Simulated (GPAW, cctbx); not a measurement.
# Bonding in VCdNi4 as X-rays see it

Question: by how much does bonding change the X-ray structure factors of VCdNi4, how firmly does DFT give the change, and what does a routine refinement make of it?

The cell comes from substitution in a known structure type and wasn't matched to any measured phase. All numbers below are calculated.

## Step 1: Find the equilibrium geometry

The density hangs on the geometry, so cell and atoms are relaxed first, with the symmetry held. The cutoff is set higher than for the density because stress converges slowly with plane waves.

Settings: GPAW 26.7.0, PBE, 570 eV, 5×5×5 k-points, Fermi–Dirac width 0.1 eV, spin-polarised, BFGS to 0.03 eV/Å.

```text
cell
1.0
     0.000000000    3.369000000    3.369000000
     3.369000000    0.000000000    3.369000000
     3.369000000    3.369000000    0.000000000
Cd Ni V
1 4 1
Direct
0.750000000 0.750000000 0.750000000
0.620500000 0.126500000 0.126500000
0.126500000 0.126500000 0.126500000
0.126500000 0.620500000 0.126500000
0.126500000 0.126500000 0.620500000
0.500000000 0.500000000 0.500000000
```

```console
$ OMP_NUM_THREADS=1 mpirun -n 4 gpaw python run.py > gpaw.log
```

```text
BFGS:    0      -38.752682        0.474650
BFGS:    1      -38.762950        0.241011
BFGS:    2      -38.767338        0.079815
BFGS:    3      -38.767633        0.071791
BFGS:    4      -38.768931        0.035160
BFGS:    5      -38.769001        0.011984
cell  4.7780 4.7780 4.7780  60.00 60.00 60.00
volume 77.132 A^3, largest force 0.007 eV/A, largest stress 0.02 GPa
```

After 5 steps the volume has changed by +0.9 % and the energy by -0.016 eV; the largest stress left is 0.02 GPa. It took 3 min on 4 cores of Arm Neoverse V1 (shared host), peak memory 1.1 GiB.

Relaxed structure: F-43m (no. 216), a = 6.7572 Å, b = 6.7572 Å, c = 6.7572 Å, α = 90.00°, β = 90.00°, γ = 90.00°.

| atom | mult. | x | y | z |
| --- | --- | --- | --- | --- |
| Cd1 | 4 | 1/4 | 3/4 | 3/4 |
| Ni1 | 16 | 0.1253 | 0.1253 | 0.8747 |
| V1 | 4 | 1/2 | 0 | 0 |

## Step 2: The all-electron density

X-rays see the whole electron density, so the PAW density is rebuilt with its core regions. Subtracting spherical free atoms from the same code cancels the cores and leaves the deformation density Δρ, the part due to bonding.

Settings: PBE, 450 eV, 6×6×6 k-points, Fermi–Dirac width 0.1 eV, spin-polarised; primitive cell of 6 atoms.

```console
$ OMP_NUM_THREADS=1 mpirun -n 4 gpaw python run.py > gpaw.log
```

```text
|iter:   1|       0s |  -42.167244 | +0.50 |       |  +8.0089|
|iter:   2|       2s |  -38.538888 | -0.91 | -0.82 |  +7.6746|
|iter:   3|       4s |  -38.111026 | -1.68 | -1.15 |  +7.3372|
...
|iter:  19|      39s |  -38.532400c| -6.22 | -4.27c|  +1.0331|
|iter:  20|      41s |  -38.532408c| -6.97 | -4.68c|  +1.0350|
|iter:  21|      43s |  -38.532408c| -7.55c| -4.98c|  +1.0353|
```

```text
grid (48, 48, 48)  electrons 183.000  moved by bonding 0.808 e
deformation density beyond 0.5 A of the nuclei: max 0.158, min -0.099 e/A^3
atom        x       y       z   Voronoi charge  moment
Cd1    0.2500  0.2500  0.2500      0.434       0.00
Ni2    0.8747  0.8747  0.3758     -0.140      -0.06
Ni3    0.8747  0.3758  0.8747     -0.140      -0.06
Ni4    0.3758  0.8747  0.8747     -0.140      -0.06
Ni5    0.8747  0.8747  0.8747     -0.140      -0.06
V 6    0.5000  0.5000  0.5000      0.124       1.10
mean inner potential of superposed free atoms 26.043 V
total magnetic moment 1.035 muB
```

Deformation density in a plane through the shortest contact of the Ni atom at the origin, in 0.01 e/Å³ (clipped at ±99); x from -1.6 to 4.0 Å, y from 2.4 down to -2.4 Å:

```text
  0  -1   0   0   1   0   1   .   .   1   0   1   0   0  -1   0
 -1  -1  -1   0   1  -1   8   .   .   8  -1   1   0  -1  -1  -1
  0   0   0   1   1   0  -1   2   2  -1   0   1   1   0   0   0
  1   1   1   1   1   2   2   0   0   2   2   1   1   1   1   1
  1   1   1  -1  -1  -1   2   3   3   2  -1  -1  -1   1   1   1
 -1   2   0   4   .   1   0   2   2   0   1   .   4   0   2  -1
  0   3   0  -2   .   .   0   2   2   0   .   .  -2   0   3   0
  0   3   1   4   .  13  -1   1   1  -1  13   .   4   1   3   0
  3   3   3   1  -1  -1   0   1   1   0  -1  -1   1   3   3   3
  2   0   1   3   2   1   1   1   1   1   1   2   3   1   0   2
  1   7   1  -1   1   1   0   0   0   0   1   1  -1   1   7   1
  .   .   .   2   0   1   0  -1  -1   0   1   0   2   .   .   .
 -1   .  -3  -1   1   1   0  -1  -1   0   1   1  -1  -3   .  -1
```

Atoms in or within 0.15 Å of the plane: Ni (0.0, 0.0), Ni (2.4, 0.0), Ni (1.2, 2.1), Ni (3.6, -2.1), Ni (-1.2, -2.1) Å. Dots mark points within about 0.45 Å of a nucleus; large values next to them are atomic features.

Ni gains most (-0.14 e) and Cd loses most (+0.43 e); Ni is the most electronegative element, but the order of the others doesn't follow electronegativity. Along the shortest contact from the Ni atom at the map's origin, Ni–Ni at 2.38 Å, Δρ is +0.03 e/Å³ at the midpoint: little piles up between the atoms. At the midpoints of other shortest contacts it is +0.02 (Ni–V, 2.80 Å), -0.01 (Cd–Ni, 2.80 Å) and -0.01 (Cd–V, 2.93 Å) e/Å³. Point values carry grid noise of about 0.01 e/Å³. The cell's moment is 1.03 μB; the largest inside an atomic sphere is 1.10 μB. The run needed 21 iterations, 57 s.

## Step 3: From the density to structure factors

The Fourier components of Δρ, added to those of the free atoms, give the static X-ray structure factors; the Mott–Bethe relation turns them into the Fourier components V of the potential that fast electrons feel.

```text
static structure factors of the conventional cell: F in electrons, V (Mott-Bethe) in volts
   h  k  l      d  |F| table  |F| free   |F| DFT   change   |V| free  |V| DFT  change %
   1  1  1  3.9013    69.473    69.528    69.474   -0.054     0.881    0.893      1.4
   0  2  0  3.3786    94.610    94.712    94.055   -0.656     1.164    1.275      9.6
   0  2  2  2.3890   220.366   219.882   219.282   -0.600     5.437    5.488      0.9
   1  3  1  2.0374   316.546   315.263   315.099   -0.164     7.129    7.140      0.2
   2  2  2  1.9506   333.004   331.092   331.193    0.101     7.259    7.255     -0.1
   0  4  0  1.6893   110.938   109.433   109.577    0.144     2.313    2.307     -0.3
   1  3  3  1.5502    56.104    55.887    55.975    0.087     0.737    0.734     -0.5
   0  4  2  1.5110    72.880    72.815    72.908    0.093     0.869    0.865     -0.4
   2  4  2  1.3793   170.167   170.071   170.260    0.189     3.220    3.215     -0.2
   3  3  3  1.3004   248.676   248.231   248.316    0.084     4.577    4.575     -0.0
   1  5  1  1.3004   249.374   248.928   249.142    0.214     4.585    4.580     -0.1
   0  4  4  1.1945   396.035   395.578   395.869    0.291     7.131    7.125     -0.1
   1  5  3  1.1422    46.193    46.136    46.353    0.217     0.544    0.539     -0.7
   2  4  4  1.1262    65.140    65.156    65.430    0.274     0.686    0.681     -0.8
```

The largest X-ray change is -0.66 e on 020, 0.7 % of |F|. For electrons V goes as (Z − F)/g², so a change of F counts against Z − F, which is small at low angle and wherever the atoms' terms cancel: |V| of 020 moves by +9.6 % (1.16 to 1.27 V) against -0.7 % in |F|. The last three rows still change by up to 0.29 e, so the effect has not died out in this range. The tabulated Hartree–Fock atoms differ from the free DFT atoms by up to 1.91 e, so the choice of reference atom matters too.

## Step 4: The functional ladder

The same geometry is run with other functionals, to see whether the bonding signal is larger than the spread between approximations. Free atoms are LDA for LDA and PBE otherwise; meta-GGAs and hybrids keep PBE cores. Any other changed setting is in the row's label.

```csv
run,ΔF 020 (e),ΔF 022 (e),ΔF 044 (e),q(Ni) (e),moved (e),time
PBE,-0.656,-0.600,+0.291,-0.140,0.808,57 s
LDA,-0.623,-0.622,+0.169,-0.139,0.783,52 s
r2SCAN,-0.628,-0.445,+0.524,-0.149,0.917,3.7 min
```

At the base's settings ΔF(020) spans -0.656 to -0.623 e, a spread of 5 % of the PBE value; over the three listed reflections the spread is at most 122 %, so the sign holds and the size hangs on the functional. The magnetic state differs between the runs (cell moments PBE 1.03, LDA 0.62, r2SCAN 0.98 μB), and that enters the spread. Times are from shared hosts.

## Step 5: Refining ordinary atoms against data with bonding

Routine crystallography fits spherical atoms. To see the bias, intensities are simulated from tabulated atoms plus the DFT change ΔF, so that bonding alone can misfit (3526 reflections of the full sphere, merged to the counts below, to 0.45 Å, 1.5 % proportional noise plus counting noise, assumed isotropic U as listed, Δρ smeared by the mean U) and refined with cctbx over different ranges.

| range | data | R1 | GooF | U Cd1 (true 0.0038) | U Ni1 (true 0.0046) | U V1 (true 0.0049) | largest shift (Å) | Δρ max, min (e/Å³) |
| --- | --- | --- | --- | --- | --- | --- | --- | --- |
| all data | 216 | 0.0027 | 1.00 | 0.0038 | 0.0046 | 0.0049 | 0.0001 | 0.16, -0.31 |
| low resolution, d > 0.84 | 43 | 0.0020 | 0.88 | 0.0037 | 0.0045 | 0.0050 | 0.0002 | 0.05, -0.07 |
| high order, d < 0.75 | 158 | 0.0030 | 0.98 | 0.0038 | 0.0046 | 0.0049 | 0.0001 | 0.14, -0.21 |
| occupancies free, d > 0.7 | 68 | 0.0024 | 1.02 | 0.0038 | 0.0046 | 0.0051 | 0.0000 | 0.10, -0.10 |

With all data GooF is 1.00, so at this noise the bonding hardly shows; the top residual peak, near noise level, lies 1.14 Å from V and 1.84 Å from Ni. No U is off by more than 3 s.u. at low resolution. With Cd1 held at 1 and the scale free, the other occupancies refine to Ni1 1.001(0.002) and V1 1.001(0.002), within three s.u. of full.

## Step 6: Answer

Bonding moves 0.81 e in the primitive cell of VCdNi4 and changes the structure factors of the conventional cell in the table above by at most 0.66 e (020, 0.7 %). The shortest bond, Ni–Ni, has Δρ = +0.03 e/Å³ at its midpoint. At the base's settings ΔF(020) spans -0.656 to -0.623 e, a spread of 5 % of the PBE value; over the three listed reflections the spread is at most 122 %, so the sign holds and the size hangs on the functional. With all data GooF is 1.00, so at this noise the bonding hardly shows. Limits: static density, frozen cores, no spin–orbit coupling; a ferromagnetic start is the only order tried, and the real ground state may be antiferromagnetic or insulating.

[Outputs are excerpts: Python notices, other lines and further rows are left out; steps that failed or that the build refused (PBEsol, TPSS) are not shown.]

[Logs are printed without paths, hosts, clocks, repeated set-up lines and the standing remarks that a program may print on its own settings, such as how far it seeks lower states.]
